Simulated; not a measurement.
## What other settings do to the phonons of Ti2CF2 monolayer

Aim: a phonon run on Ti2CF2 monolayer at the usual settings, then tests of other inputs against it.

Program: an electronic-structure code. Level of theory: DFT PBE, scalar-relativistic, plane waves, PAW. Results are calculated unless marked as measured.

## (1) Starting point

The cell holds 5 atoms: 1 C, 2 Ti and 2 F. Its edges and angles: a = 3.055 Å, b = 3.055 Å, c = 33.200 Å, α = 90.0°, β = 90.0°, γ = 120.0°. Vacuum lies along c.

## (2) Zone-centre response

The cell comes from relaxations at this level that are not shown. The zone centre comes first: it holds the modes that light can see, as far as symmetry allows. No field response is asked, since the mesh shows no gap.

The input, input.yaml:

```yaml
crystal:
  lattice:
    - [3.0549589349, 0.0, 0.0]
    - [-1.5274794675, 2.6456720451, 0.0]
    - [0.0, 0.0, 33.2]
  atoms:
    - { symbol: C, position: [0.0, 0.0, 0.3012048193] }
    - { symbol: Ti, position: [0.3333333333, 0.6666666667, 0.3354314109] }
    - { symbol: Ti, position: [0.6666666667, 0.3333333333, 0.2669782277] }
    - { symbol: F, position: [0.6666666667, 0.3333333333, 0.3731628131] }
    - { symbol: F, position: [0.3333333333, 0.6666666667, 0.2292468255] }
  periodic: [true, true, false]
kpoints:
  mp_grid: { grid: [18, 18, 1] }
hamiltonian:
  xc: pbe
scf:
  occupations: { method: methfessel_paxton, width: 0.15 }
output:
  eigenvalues: true
phonons:
  method: dfpt
```

The run is started by

```sh
dft run input.yaml --threads 8 --pin off --max-ram 14336MiB --backend cpu --events-out ev --progress --plain --runs-dir out
```

Numbers of over 12 decimals in the logs are rounded to 6 here.

The program printed:

```text
Warning: crystal.symmetry: narrowed to the stabiliser of the run's FFT grids — unitary ops 12 → 6. A phonons.method: dfpt run fills in the rows of the dynamical matrix that it does not solve by its symmetry operations, which is exact only for operations that map its FFT grids onto themselves: filled in by any other, the frequencies could depend on the order in which like atoms are typed, or, by more than the grids' own error, on where the crystal sits among the grids' points. Excluded: 6 operations. The run can therefore solve more perturbations, solve them on more k-points, or both, and cost more. [rest of the remark cut]
Engine: dft, x86_64-unknown-linux-gnu
Pseudopotentials: kind: paw
Pseudopotential: C, paw, valence charge 4, recommended cutoff 420 eV (normal), C.paw
Pseudopotential: Ti, paw, valence charge 12, recommended cutoff 420 eV (normal), Ti.paw
Pseudopotential: F, paw, valence charge 7, recommended cutoff 420 eV (normal), F.paw
Functional definition: PBE
  parameter kappa = 0.804
  parameter beta = 0.066725
  exchange = pbe_x(kappa = kappa, mu = beta*pi^2/3)
  correlation = pbe_c(beta = beta)
Crystal: 5 atoms, lattice volume = 268.336 Å³
Basis set: ecut = 420 eV, 5235 PW (Γ), exchange–correlation on 48×48×450 points (8 copies of the dense FFT grid, shifted against one another)
Bands: 26, of which v1, the nominal top of the filled ones, is band 21 counted from 1 (20 counted from 0)
Symmetry: 12 space group operations
k-points: 91 of 324 (irreducible under 2 space group operations, time reversal used)
Non-local potential: C, projectors of the file, l = 0: 2, l = 1: 2, l = 2: 1
Non-local potential: Ti, projectors of the file, l = 0: 3, l = 1: 2, l = 2: 3, l = 3: 1
Non-local potential: F, projectors of the file, l = 0: 2, l = 1: 2, l = 2: 1
PAW form: soft (Blöchl's): semilocal exchange-correlation on the pseudo side does not see the compensation charge
PAW one-centre angular grid: C, 110 points (default); XC on 64 Gauss nodes
PAW one-centre angular grid: Ti, 590 points (default); XC on 64 Gauss nodes
PAW one-centre angular grid: F, 110 points (default); XC on 64 Gauss nodes
Initial density: superposition of atomic densities (neutral atoms: chi_scale 0, normalization atom), corrected by the library's trained network
Initial wavefunctions: pseudopotential atomic-orbital guess
Functional: x = pbe(κ = 0.804, μ = 0.219515), c = pbe(β = 0.066725)
SCF iter   1: F=—  HF=-6872.475821 eV  |F-HF|=—  |Δ(HF+E_count)|=         —  Δρ=1.94e-3  dr2=1.52e-2  ethr=1.77e-3  ⟨swp⟩=9.1  Hψ=14557  notcnv=0
preconditioner: auto → LDOS  [metal: Δε(μ)=0.025 eV  Ē_g=7.312 eV  σ=0.150 eV  W_gap=0.14  n_scr=20 (ndim 8)  ℏωp=10.6 eV  f_vac=0.778  D(μ)=1.76/eV (n_scr^D=10)  β→1.0]
SCF iter   2: F=—  HF=-6872.475163 eV  |F-HF|=—  |Δ(HF+E_count)|=   6.58e-4  S|Δr|=    0.00e0  Δρ=1.15e-3  dr2=4.84e-3  ethr=3.62e-5  ⟨swp⟩=3.5  Hψ=6381  notcnv=0  defer=3
SCF iter   3: F=—  HF=-6872.473542 eV  |F-HF|=—  |Δ(HF+E_count)|=   1.62e-3  S|Δr|=    0.00e0  Δρ=4.59e-4  dr2=5.71e-4  ethr=1.15e-5  ⟨swp⟩=3.0  Hψ=4790  notcnv=0  defer=3
SCF iter   4: F=—  HF=-6872.473427 eV  |F-HF|=—  |Δ(HF+E_count)|=   1.15e-4  S|Δr|=    0.00e0  Δρ=1.15e-4  dr2=3.85e-5  ethr=1.36e-6  ⟨swp⟩=3.5  Hψ=5469  notcnv=0  defer=3
SCF iter   5: F=—  HF=-6872.473430 eV  |F-HF|=—  |Δ(HF+E_count)|=   3.34e-6  S|Δr|=    0.00e0  Δρ=3.20e-5  dr2=1.61e-6  ethr=9.18e-8  ⟨swp⟩=2.8  Hψ=4191  notcnv=0  defer=3
SCF iter   6: F=—  HF=-6872.473428 eV  |F-HF|=—  |Δ(HF+E_count)|=   2.45e-6  S|Δr|=    0.00e0  Δρ=9.02e-6  dr2=1.51e-7  ethr=3.83e-9  ⟨swp⟩=3.7  Hψ=5675  notcnv=0  defer=2
SCF iter   7: F=—  HF=-6872.473428 eV  |F-HF|=—  |Δ(HF+E_count)|=   3.30e-7  S|Δr|=    0.00e0  Δρ=3.28e-6  dr2=1.83e-8  ethr=3.59e-10  ⟨swp⟩=3.1  Hψ=5221  notcnv=0  defer=2
SCF iter   8: F=—  HF=-6872.473428 eV  |F-HF|=—  |Δ(HF+E_count)|=   1.37e-7  S|Δr|=    0.00e0  Δρ=7.20e-7  dr2=9.38e-10  ethr=4.36e-11  ⟨swp⟩=3.2  Hψ=4882  notcnv=0  defer=1
SCF iter   9: F=—  HF=-6872.473429 eV  |F-HF|=—  |Δ(HF+E_count)|=   3.21e-8  S|Δr|=    0.00e0  Δρ=1.17e-7  dr2=2.24e-11  ethr=2.23e-12  ⟨swp⟩=3.3  Hψ=5321  notcnv=0  defer=1
SCF iter  10: F=-6872.473429 eV  HF=-6872.473429 eV  |F-HF|=5.00e-11  |Δ(HF+E_count)|=  5.19e-10  S|Δr|=    0.00e0  Δρ=2.24e-8  dr2=7.78e-13  ethr=1.00e-12  ⟨swp⟩=15.5  Hψ=18060  notcnv=0
SCF 1 converged in 10 iterations: F = -6872.473429 eV  dr2 = 7.78e-13
  greatest PAW one-centre occupation: 0.999 electrons in one spin orbital (limit 2), on the Ti atom at site 2 (counted from 0), in its partial waves of l = 0
DFPT response loops at Γ: preconditioner auto → none (partly filled bands, converged f_vac=0.780); β = 0.50; Broyden in place of MSR1
SCF converged after 10 iterations
Stability not checked: this state was not tested for a lower state beside it, because cold or Methfessel-Paxton smearing, or corrected tetrahedra, fill the levels in a way that the test cannot read (fill_not_monotonic; see scf.lower_state_search)
Free energy (F): -6872.473429 eV
Harris-Foulkes:  -6872.473429 eV  (|F-HF|=5.00e-11)
Internal energy: -6872.473345 eV  (E = F + TS)
E sigma→0 (E₀):  -6872.473408 eV
Entropy (-TS):   -0.000083 eV (-0.017 meV/atom)
Fermi energy:    -4.810847 eV
--- Per-component energies (eV) ---
  E_band       = -1065.708594
  E_kinetic    = 1050.398405
  E_local      = -128442.826810  (includes V_loc(G=0)·N_el)
  E_nonlocal   = 186.996975
  E_hartree    = 63564.844751
  E_xc         = -405.439987
  E_vxc        = -511.874778  (∫ρ·V_xc dr)
  E_paw        = -2593.875253  (= ΣΔE_a)
  E_vpaw       = -478.096193  (= ΣTr[D̂ρ^β])
  E_aug_tail   = 0.004370  (compensation charges beyond the density's cutoff)
  E_ewald      = 59767.424203
  E_smearing   = -0.000083  (= −TS)
  E_closure    = 0.000000  (closes the sum)
  Σ components = -6872.473429   (vs F -6872.473429, Δ=0.00e0)
--- Band table (eV; the first three rows and the last of 91) ---
  k-point 0: bands = [... 17 lower, -8.6157, -7.4613, -7.4613, -4.8617, -4.8617, -4.5623, -3.2353, -3.2353, ... 1 higher]
  k-point 1: bands = [... 17 lower, -8.5926, -7.5761, -7.4859, -4.9130, -4.8067, -4.5340, -3.2695, -3.2312, ... 1 higher]
  k-point 2: bands = [... 17 lower, -8.5395, -7.8712, -7.5487, -5.0853, -4.6508, -4.4246, -3.3231, -3.2025, ... 1 higher]
  k-point 90: bands = [... 17 lower, -9.2853, -8.6879, -8.2822, -4.9618, -4.4186, -3.1406, -2.9042, -2.8356, ... 1 higher]
--- Phonons (Γ-DFPT): 10 representative perturbations + reference, on 91 of 324 k-points (Σ response iterations 52) ---
  ASR residual: 4.966e-5 → 0.000e0 eV/Å²; symmetrization residual: 2.055e-5 eV/Å²
  The last average, over the group as it would stand without the narrowing to the FFT grids, took up to 2.599e-6 eV/Å² of the zone centre's force constants
  ASR residual per site (eV/Å²): 4.97e-5 4.89e-5 4.68e-5 9.39e-6 1.76e-5
  Γ frequencies (cm⁻¹): 0.00 0.00 0.00 192.98 192.98 256.95 256.95 257.45 257.45 285.77 459.49 503.01 672.83 675.41 675.41
  non-analytic LO–TO correction: not included (Born effective charges unavailable; polar crystals: no LO–TO splitting at Γ)
```

Run time: 96 s. Hardware: 8 threads of Intel Xeon 6975P-C (Granite Rapids), shared host; peak memory 2.5 GiB.

This run has no spin polarisation, although Ti can carry a moment.

Numbers from this step:

* gap on the k-mesh: 0 eV
* sum-rule residual before enforcement: 4.97e-5 eV/Å²
* point group: -3m
* area per atom: 1.616 Å²
* highest optical mode at the zone centre (no LO-TO term): 675.4 cm⁻¹
* lowest optical zone-centre mode: 193.0 cm⁻¹

Patterns of degenerate modes are one choice out of their space. The modes at Γ (shares of kinetic energy by element, %):

| mode | frequency (cm⁻¹) | symmetry | C % | Ti % | F % |
| --- | --- | --- | --- | --- | --- |
| 1 | 0.0 | acoustic | 8 | 66 | 26 |
| 2 | 0.0 | acoustic | 8 | 66 | 26 |
| 3 | 0.0 | acoustic | 8 | 66 | 26 |
| 4 | 193.0 | Eg | 0 | 38 | 62 |
| 5 | 193.0 | Eg | 0 | 38 | 62 |
| 6 | 256.9 | Eg | 0 | 62 | 38 |
| 7 | 256.9 | Eg | 0 | 62 | 38 |
| 8 | 257.4 | Eu | 2 | 24 | 74 |
| 9 | 257.4 | Eu | 2 | 24 | 74 |
| 10 | 285.8 | A1g | 0 | 43 | 57 |
| 11 | 459.5 | A2u | 5 | 22 | 74 |
| 12 | 503.0 | A1g | 0 | 57 | 43 |
| 13 | 672.8 | A2u | 87 | 13 | 0 |
| 14 | 675.4 | Eu | 90 | 10 | 0 |
| 15 | 675.4 | Eu | 90 | 10 | 0 |

Displacements in mode 4 (193.0 cm⁻¹), the largest set to 1:
```
C1   0.00  0.00  0.00
Ti2  0.36  0.49  0.00
Ti3 -0.36 -0.49  0.00
F4   0.73  1.00  0.00
F5  -0.73 -1.00  0.00
```

Displacements in mode 8 (257.4 cm⁻¹), the largest set to 1:
```
C1  -0.02 -0.28  0.00
Ti2 -0.03 -0.36  0.00
Ti3 -0.03 -0.36  0.00
F4   0.08  1.00  0.00
F5   0.08  1.00  0.00
```

Before it was imposed, the acoustic sum rule was missed by 5.0e-5 eV/Å². Small misses are needed for a sound result but don't prove that mesh and cutoff are converged. The lowest optical mode is real, 193 cm⁻¹.

## (3) Phonons on a q mesh

Stability and thermal properties need the whole zone. Linear response on a 4×4×1 q mesh gives force constants as far as a supercell of that size would.

input.yaml, as its differences from that of step 2:

```diff
@@ -13,3 +13,3 @@
 kpoints:
-  mp_grid: { grid: [18, 18, 1] }
+  mp_grid: { grid: [20, 20, 1] }
 hamiltonian:
@@ -22 +22,10 @@
   method: dfpt
+  qmesh: [4, 4, 1]
+  temperatures: { t_max: 1000, t_step: 50 }
+  qpath:
+    path:
+      - [0.0, 0.0, 0.0]
+      - [0.5, 0.0, 0.0]
+      - [0.33333333, 0.33333333, 0.0]
+      - [0.0, 0.0, 0.0]
+    npoints: 10
```

The program printed:

```text
[...]
Crystal: 5 atoms, lattice volume = 268.336 Å³
Basis set: ecut = 420 eV, 5235 PW (Γ), exchange–correlation on 48×48×450 points (8 copies of the dense FFT grid, shifted against one another)
Bands: 26, of which v1, the nominal top of the filled ones, is band 21 counted from 1 (20 counted from 0)
Symmetry: 12 space group operations
k-points: 44 of 400 (irreducible under 6 space group operations, time reversal used)
[...]
SCF iter   1: F=—  HF=-6872.473700 eV  |F-HF|=—  |Δ(HF+E_count)|=         —  Δρ=1.96e-3  dr2=1.54e-2  ethr=1.77e-3  ⟨swp⟩=9.0  Hψ=6977  notcnv=0
[...]
SCF iter  10: F=-6872.471188 eV  HF=-6872.471188 eV  |F-HF|=1.55e-10  |Δ(HF+E_count)|=  5.79e-10  S|Δr|=    0.00e0  Δρ=3.22e-8  dr2=1.96e-12  ethr=1.00e-12  ⟨swp⟩=15.8  Hψ=9091  notcnv=0
SCF 1 converged in 10 iterations: F = -6872.471188 eV  dr2 = 1.96e-12
[...]
phonons: the bands overlap, so this run is a metal and interpolates without the dipole-dipole term. If the crystal is really an insulator or semiconductor, its LO-TO splitting is missing
NSCF: frozen V_eff on 44 k-points
[...]
DFPT response loops at q = (0, 0, 0) (fractional): preconditioner auto → none (partly filled bands, converged f_vac=0.780); β = 0.50; Broyden in place of MSR1
[...]
SCF converged after 10 iterations
[...]
Free energy (F): -6872.471188 eV
[...]
Internal energy: -6872.467571 eV  (E = F + TS)
E sigma→0 (E₀):  -6872.470284 eV
Entropy (-TS):   -0.003617 eV (-0.723 meV/atom)
Fermi energy:    -4.800845 eV
[...]
--- Band table (eV; the first three rows and the last of 44) ---
  k-point 0: bands = [... 17 lower, -8.6153, -7.4607, -7.4607, -4.8596, -4.8596, -4.5602, -3.2328, -3.2328, ... 1 higher]
  k-point 1: bands = [... 17 lower, -8.5964, -7.5543, -7.4808, -4.9004, -4.8148, -4.5381, -3.2614, -3.2298, ... 1 higher]
  k-point 2: bands = [... 17 lower, -8.5506, -7.8019, -7.5336, -5.0398, -4.6869, -4.4509, -3.3119, -3.2084, ... 1 higher]
  k-point 43: bands = [... 17 lower, -9.2614, -9.1096, -8.2329, -4.4760, -3.9289, -3.6738, -2.8932, -2.7816, ... 1 higher]
--- Phonons (Γ-DFPT): 10 representative perturbations + reference (Σ response iterations 51) ---
  ASR residual: 2.005e-5 → 0.000e0 eV/Å²; symmetrization residual: 7.781e-6 eV/Å²
[...]
ASR residual per site (eV/Å²): 2.01e-5 1.56e-5 7.71e-6 1.59e-5 6.75e-6
[...]
--- Phonons (arbitrary-q DFPT): 4 irreducible q on the 4×4×1 mesh ---
  q = [0.0000, 0.0000, 0.0000] (star 1, of the zone-centre solve; hermiticity 6.20e-7, symmetrization 4.27e-11, taken by the last average 2.18e-7): 0.00 0.00 0.00 192.58 192.58 250.42 250.42 257.89 257.89 285.55 459.46 507.29 673.99 676.02 676.02
  q = [0.0000, 0.2500, 0.0000] (star 6, 15 solved perturbations on 210 of 400 k-point pairs; hermiticity 9.38e-7, symmetrization 1.26e-10, taken by the last average 4.44e-7): 113.16 140.24 208.00 215.02 244.47 245.76 248.27 266.14 293.43 323.23 420.95 430.67 651.40 675.17 676.17
[...]
q = [0.2500, 0.2500, 0.0000] (star 6, 10 solved perturbations in 3050 linear systems a pass and spin channel, the states on 400 of 400 k-point pairs; hermiticity 3.58e-7, symmetrization 6.18e-11, taken by the last average 4.40e-7): 204.07 230.26 231.48 236.98 244.74 252.09 262.84 274.14 290.95 315.93 371.71 387.97 634.77 661.98 665.71
  sum rule: each row above includes the acoustic sum rule's correction from the zone centre's row sums; it moved no ω² by more than (0.67 cm⁻¹)²
  mesh force constants: q→R imaginary residual 3.33e-18; ASR residual 2.005e-5 → 0.000e0 eV/Å²; symmetrization residual 2.132e-14 eV/Å²
  interpolated dispersion: 31 rows × 15 modes
  density of states and harmonic sums: on the 24×24×1 q-mesh, interpolated from the force constants of a 4×4×1 supercell (no non-analytic term)
  largest difference from the sums on the solved wave vectors: F 4.55e-2 eV, S 6.03e-5 and C_V 1.48e-5 eV/K
  zero-point energy: 0.321819 eV/cell   skipped modes (ω ≤ 0): 4, of them read as no rigid motion or as one in doubt: 1 (1.042e-2 modes/cell left out, lowest -3.23 cm⁻¹)   left out of the sums: 1.04e-3 of the cell's modes: C_V's classical limit lies that fraction below 3 k_B per atom; for a crystal, a wire or a layer, F and S can be off by more, and a phonons.interpolated_qmesh denser along its periods is the remedy for the sampling
```

It took 9.3 min on 8 threads; peak memory 5.8 GiB.

Numbers from this step:

```yaml
sum_rule_residual_before_enforcement: 2.01e-5 eV/Å²
lowest_frequency_on_the_path: 0 cm⁻¹
highest_frequency_on_the_path_or_at_a_solved_wavevector: 678.1 cm⁻¹
mean_frequency: 346.5 cm⁻¹
highest_optical_mode_at_the_zone_centre_no_lo_to_term: 676.0 cm⁻¹
lowest_optical_zone_centre_mode: 192.6 cm⁻¹
lowest_mode_on_the_q_mesh_acoustic_modes_at_gamma_apart: 113.2 cm⁻¹
zero_point_energy_per_atom: 64.36 meV
heat_capacity_at_300_k: 19.56 J/(mol atoms K)
vibrational_entropy_at_300_k: 18.39 J/(mol atoms K)
edges_of_the_widest_gap_between_branches_on_path_and_mesh: 507.3, 631.7 cm⁻¹
```

Frequencies (cm⁻¹) solved at each irreducible wavevector; negative means imaginary. Frequencies by wavevector, by row:

| q in reciprocal lattice units | star | mode 1 | mode 2 | mode 3 | mode 4 | mode 13 | mode 14 | mode 15 |
| --- | --- | --- | --- | --- | --- | --- | --- | --- |
| 0 0 0 | 1 | 0 | 0 | 0 | 192.6 | 674 | 676 | 676 |
| 0 0.25 0 | 6 | 113.2 | 140.2 | 208 | 215 | 651.4 | 675.2 | 676.2 |
| 0 -0.5 0 | 3 | 214.1 | 221.2 | 227.6 | 228.9 | 634.7 | 670.6 | 671.5 |
| 0.25 0.25 0 | 6 | 204.1 | 230.3 | 231.5 | 237 | 634.8 | 662 | 665.7 |

Symmetry leaves 4 wavevectors to solve. The lowest mode among them, the acoustic zeros apart, lies at q = (0, 0.25, 0) and is real, 113 cm⁻¹.

(Part 1 of 2 ends here.)

[Logs are printed without paths, hosts, clocks, repeated set-up lines and the standing remarks that a program may print on its own settings, such as how far it seeks lower states.]

[Hosts, paths, dates, database ids (printed as entryN), source tags and the programs' standing remarks are cut or masked in the printed files.]
